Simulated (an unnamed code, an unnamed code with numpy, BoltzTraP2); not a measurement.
# Band extrema and thermoelectric coefficients of LiCuBr2 (invented, CuAu-ordered zincblende type), part 3 of 3

Aim: where do the bands of LiCuBr2 (invented, CuAu-ordered zincblende type) have their extrema, how heavy are electrons and holes, and what Seebeck coefficient follows?

unnamed code; DFT PBEsol, scalar-relativistic, plane waves, PAW.

So far, gap on the ground-state mesh (eV): step 2 (a first look on a coarse mesh) 1.37; step 3 (relaxing the structure) 1.65; step 5 (tighter thresholds) 1.66; step 7 (curvature at the band edges) 1.66.

## 9. The same bands in BoltzTraP2

A public code on the same bands checks the own sums.

This step: DFT PBEsol, scalar-relativistic, plane waves, PAW; rigid bands, constant relaxation time (BoltzTraP2 26.3.1).

Started as:

```console
$ btp2 -vv -n 2 interpolate -m 5 -e -0.1 -E 0.1 boltztrap.boltztrap
$ btp2 -vv -n 2 integrate interpolation.bt2 200:900:200
```

Numbers of over 12 decimals in the logs are rounded to 6 here.

The log of the run:

```text
[... loader messages cut ...]
INFO    │ successfully loaded a VASP calculation
INFO    │ Fermi energy: 0.202827
INFO    │ Number of independent second-order linear response tensors: 2
INFO    │ Nvalence (before BANDANA) = 36.0
INFO    │ BANDANA output
INFO    │ 13 0.126337 0.131548 True
INFO    │ 14 0.129683 0.141216 True
INFO    │ 15 0.131090 0.168047 True
INFO    │ 16 0.137712 0.172400 True
INFO    │ 17 0.142831 0.172400 True
INFO    │ 18 0.233253 0.361645 True
INFO    │ 19 0.292134 0.378853 True
INFO    │ Nvalence (after BANDANA chops off low and high lying bands) = 10.0
INFO    │ there are 216 irreducible k points in the input
INFO    │ 1080 irreducible k points have been requested
INFO    │ 16 unique rotations
INFO    │ 17280 total k points in the sphere
INFO    │ 1306 irreducible k points have been generated
INFO    │ the interpolation took 0.259 s
INFO    │ about to save the results to <dir>
INFO    │ saving the results took 0.0807 s
INFO    │ successfully loaded a BT2 calculation
INFO    │ Fermi energy: 0.202827
INFO    │ sucessfully loaded interpolation.bt2
INFO    │ rebuilding the bands took 0.32 s
INFO    │ computing the DOS took 0.169 s
INFO    │ smoothing the DOS took 0.00114 s
INFO    │ Temperatures: [200. 400. 600. 800.]
INFO    │ Fermi level from DFT: 0.202827
INFO    │ Refined Fermi level: 0.202790
INFO    │ Intrinsic chemical potential for each T: [0.20278951 0.20278951 0.20278951 0.20278951]
INFO    │ Chemical potentials: [0.14961894 0.14993544 0.15025193 0.15056842 0.15088491 0.1512014
INFO    │  ...
INFO    │ computing the FD moments took 0.497 s
INFO    │ trace output file: interpolation.trace
INFO    │ conductivity/seebeck output file: interpolation.condtens
INFO    │ Hall coefficient output file: interpolation.halltens
INFO    │ JSON output file: interpolation.btj
```

It took 7 s on 2 threads of Arm Neoverse N1, shared host; peak memory 0.5 GiB.

Resolved: 1.6 or more steps of the interpolation mesh to the thermal or Fermi wavevector, and some 400 points in the thermal shell; interpolated between the rows of .condtens and .halltens to the stated doping; y agrees with x. Transport, by row, the first 40 of 48 rows:

| T (K) | doping (cm^-3, + holes) | mu - E_VBM (eV) | S x (uV/K) | S z (uV/K) | sigma/tau x (1/(Ω m s)) | sigma/tau z (1/(Ω m s)) | kappa_e/tau x (W/(m K s)) | kappa_e/tau z (W/(m K s)) | R_H xyz, B along z (cm³/C) | resolved by the mesh |
| --- | --- | --- | --- | --- | --- | --- | --- | --- | --- | --- |
| 200 | -1.00e21 | 2.586 | -20.2 | -32.7 | 6.11e19 | 4.85e19 | 2.39e14 | 2.50e14 | -0.00543 | no |
| 200 | -3.00e20 | 2.142 | 3.9 | 9.7 | 2.10e19 | 1.78e19 | 9.85e13 | 1.02e14 | -0.0205 | no |
| 200 | -1.00e20 | 1.911 | -16 | -11.1 | 9.34e18 | 8.88e18 | 3.86e13 | 3.68e13 | -0.0577 | no |
| 200 | -3.00e19 | 1.776 | -70.2 | -60.3 | 3.39e18 | 3.17e18 | 9.62e12 | 9.77e12 | -0.173 | no |
| 200 | -1.00e19 | 1.71 | -100.6 | -98.6 | 8.81e17 | 8.42e17 | 4.55e12 | 4.59e12 | -0.695 | no |
| 200 | -1.00e18 | 1.645 | -276.9 | -276.2 | 9.78e16 | 9.80e16 | 3.21e11 | 3.00e11 | -6.48 | no |
| 200 | 1.00e18 | 0.0786 | 611.7 | 600.3 | 1.76e16 | 6.76e15 | 6.63e10 | 2.59e10 | 4.92 | yes |
| 200 | 1.00e19 | 0.0384 | 413.8 | 403.8 | 1.76e17 | 6.72e16 | 6.71e11 | 2.57e11 | 0.489 | yes |
| 200 | 3.00e19 | 0.0182 | 320.5 | 312.8 | 5.28e17 | 2.00e17 | 2.04e12 | 7.57e11 | 0.162 | yes |
| 200 | 1.00e20 | -0.0066 | 223.3 | 219.1 | 1.74e18 | 6.45e17 | 6.96e12 | 2.42e12 | 0.0473 | yes |
| 200 | 3.00e20 | -0.035 | 147.9 | 142.5 | 4.89e18 | 1.81e18 | 2.06e13 | 6.79e12 | 0.0151 | yes |
| 200 | 1.00e21 | -0.0796 | 88.6 | 72.5 | 1.39e19 | 4.89e18 | 6.43e13 | 1.86e13 | 0.00453 | yes |
| 400 | -1.00e21 | 2.582 | -18.2 | -20.7 | 5.56e19 | 5.06e19 | 5.11e14 | 5.20e14 | -0.00585 | yes |
| 400 | -3.00e20 | 2.141 | -25.2 | -25.7 | 2.11e19 | 1.98e19 | 2.15e14 | 2.14e14 | -0.0209 | no |
| 400 | -1.00e20 | 1.908 | -53.7 | -52.2 | 8.59e18 | 8.18e18 | 7.49e13 | 7.25e13 | -0.0612 | no |
| 400 | -3.00e19 | 1.767 | -106.4 | -106 | 2.83e18 | 2.67e18 | 2.22e13 | 2.17e13 | -0.203 | no |
| 400 | -1.00e19 | 1.693 | -184.8 | -182 | 9.30e17 | 8.96e17 | 7.46e12 | 7.26e12 | -0.641 | no |
| 400 | -1.00e18 | 1.595 | -367.8 | -364.3 | 9.41e16 | 9.19e16 | 7.26e11 | 7.04e11 | -6.47 | no |
| 400 | 1.00e18 | 0.2012 | 727.3 | 699.7 | 1.45e16 | 4.91e15 | 1.17e11 | 2.74e10 | 4.66 | yes |
| 400 | 1.00e19 | 0.1216 | 529.4 | 501.6 | 1.45e17 | 4.90e16 | 1.18e12 | 2.75e11 | 0.465 | yes |
| 400 | 3.00e19 | 0.0832 | 435.6 | 407.6 | 4.33e17 | 1.46e17 | 3.53e12 | 8.20e11 | 0.155 | yes |
| 400 | 1.00e20 | 0.0398 | 334.9 | 306.1 | 1.43e18 | 4.77e17 | 1.17e13 | 2.69e12 | 0.0461 | yes |
| 400 | 3.00e20 | -0.0032 | 248.2 | 216.8 | 4.14e18 | 1.35e18 | 3.45e13 | 7.73e12 | 0.0151 | yes |
| 400 | 1.00e21 | -0.0595 | 166.9 | 126.6 | 1.26e19 | 3.78e18 | 1.09e14 | 2.32e13 | 0.00436 | yes |
| 600 | -1.00e21 | 2.578 | -23.8 | -23.2 | 5.44e19 | 5.14e19 | 7.77e14 | 7.63e14 | -0.00594 | yes |
| 600 | -3.00e20 | 2.137 | -42.7 | -43.2 | 2.13e19 | 2.04e19 | 3.06e14 | 3.00e14 | -0.0207 | no |
| 600 | -1.00e20 | 1.9 | -80.7 | -80.9 | 8.31e18 | 7.94e18 | 1.09e14 | 1.05e14 | -0.0622 | no |
| 600 | -3.00e19 | 1.752 | -148.3 | -148.5 | 2.70e18 | 2.57e18 | 3.23e13 | 3.11e13 | -0.208 | no |
| 600 | -1.00e19 | 1.665 | -231.1 | -229.8 | 9.16e17 | 8.78e17 | 1.04e13 | 1.01e13 | -0.632 | no |
| 600 | -1.00e18 | 1.532 | -422.4 | -420.3 | 9.22e16 | 8.90e16 | 1.03e12 | 1.00e12 | -6.37 | no |
| 600 | 1.00e18 | 0.3439 | 798.9 | 757.2 | 1.24e16 | 3.55e15 | 1.39e11 | 2.94e10 | 4.3 | yes |
| 600 | 1.00e19 | 0.2247 | 600.8 | 558.9 | 1.24e17 | 3.55e16 | 1.40e12 | 2.94e11 | 0.43 | yes |
| 600 | 3.00e19 | 0.1675 | 506.5 | 464.6 | 3.71e17 | 1.06e17 | 4.19e12 | 8.81e11 | 0.143 | yes |
| 600 | 1.00e20 | 0.1041 | 404.2 | 361.9 | 1.23e18 | 3.48e17 | 1.39e13 | 2.92e12 | 0.0427 | yes |
| 600 | 3.00e20 | 0.044 | 313.3 | 270.1 | 3.62e18 | 1.00e18 | 4.10e13 | 8.63e12 | 0.014 | yes |
| 600 | 1.00e21 | -0.0286 | 220.9 | 175.6 | 1.15e19 | 2.94e18 | 1.30e14 | 2.76e13 | 0.00397 | yes |
| 800 | -1.00e21 | 2.573 | -31.1 | -29.5 | 5.39e19 | 5.15e19 | 1.04e15 | 9.97e14 | -0.00597 | yes |
| 800 | -3.00e20 | 2.13 | -57.3 | -57.9 | 2.12e19 | 2.04e19 | 3.90e14 | 3.78e14 | -0.0207 | yes |
| 800 | -1.00e20 | 1.889 | -104.3 | -105 | 8.14e18 | 7.80e18 | 1.38e14 | 1.33e14 | -0.0625 | no |
| 800 | -3.00e19 | 1.73 | -181.4 | -181.7 | 2.62e18 | 2.50e18 | 4.08e13 | 3.93e13 | -0.209 | no |

Where its mesh resolves the carriers it lies within 2 µV/K of the own sums, in the mean over directions.

## 10. Transport again, with the gap or the interpolation changed

Another number of star functions tests whether the interpolation has settled.

This step: DFT PBEsol, scalar-relativistic, plane waves, PAW (unnamed code with numpy post-processing).

This step gave:

| Property | Result |
| --- | --- |
| hole density-of-states mass at 300 K | 3.97 m_e, all valleys |
| electron density-of-states mass at 300 K | 0.281 m_e, all valleys; rough where light |

Mean of the diagonal. Table of Seebeck coefficient by n-type doping:

| n-type doping (cm^-3) | 300 K (μV/K) | 600 K (μV/K) | 900 K (μV/K) |
| --- | --- | --- | --- |
| 1.0e17 | -527 | -619 | -674 |
| 1.0e18 | -330 | -422 | -477 |
| 3.0e18 | -240 | -328 | -383 |
| 1.0e19 | - | -230 | -282 |
| 3.0e19 | - | -149 | -196 |
| 1.0e20 | -40.4 | -80.8 | -115 |
| 3.0e20 | -23.4 | -43.5 | -64.6 |
| 1.0e21 | -11.7 | -22.5 | - |

Mean of the diagonal. Table of Seebeck coefficient by p-type doping:

| p-type doping (cm^-3) | 300 K (μV/K) | 600 K (μV/K) | 900 K (μV/K) |
| --- | --- | --- | --- |
| 1.0e17 | 868 | 983 | 972 |
| 1.0e18 | 670 | 785 | 845 |
| 3.0e18 | 575 | 690 | 751 |
| 1.0e19 | 472 | 587 | 647 |
| 3.0e19 | 378 | 492 | 553 |
| 1.0e20 | 279 | 390 | 449 |
| 3.0e20 | 196 | 299 | 356 |
| 1.0e21 | 121 | 206 | 257 |

Settings: bands on 14×14×10 points, 595 star functions (2 a point), sums on 60×60×42; no shift of the gap.

For p-type 1e18 cm⁻³ at 900 K the Seebeck coefficient goes from 845 to 845 µV/K.

## 11. Outcome

| Quantity | Value |
| --- | --- |
| gap | 1.656 eV, direct |
| valence-band maximum | Γ |
| conduction-band minimum | Γ |
| electron masses (mₑ) | 0.27, 0.27, 0.285 |
| hole masses along [100], from the top branch down (mₑ) | 4.99, 0.492, 1.42 |
| hole masses along [001], from the top branch down (mₑ) | 2.88, 2.88, 0.966 |
| Seebeck coefficient at 300 K, p-type 1e19 cm⁻³ (x, y, z) | 478, 478, 462 µV/K |

In words: LiCuBr2 (invented, CuAu-ordered zincblende type) has a direct gap of 1.66 eV at this level, from Γ to Γ, with conductivity masses of 0.28 mₑ (from the curvature) for electrons and 2.2 mₑ (thermal average) for holes. The conduction valley is nearly isotropic. The valence top is 2-fold degenerate, so holes have several branches whose masses depend on direction. At 1e20 cm⁻³ and 300 K the power factor over τ is larger for holes, by a factor of 6.8; equal relaxation times are assumed, which favours heavy bands. BoltzTraP2 and the finer own interpolation differ by 0 µV/K in the median over 7 shared points, 1 at most. Between 1e17 and 1e18 cm⁻³ the Seebeck coefficient of holes falls by 198 µV/K, the (k/e) ln 10 = 198 µV/K a decade of a non-degenerate gas. Semilocal functionals usually give gaps that are too small, and light masses that are too light along with them. Spin–orbit coupling is left out, which can shift and split bands of the heavier elements. The structure was built on a prototype and is not known to exist; its stability against other structures was not tested.

[Launcher and loader lines and one remark on files are left out of these logs.]

[Logs are printed without paths, hosts, clocks, repeated set-up lines and the standing remarks that a program may print on its own settings, such as how far it seeks lower states.]

[Hosts, paths, dates, database ids (printed as entryN), source tags and the programs' standing remarks are cut or masked in the printed files.]
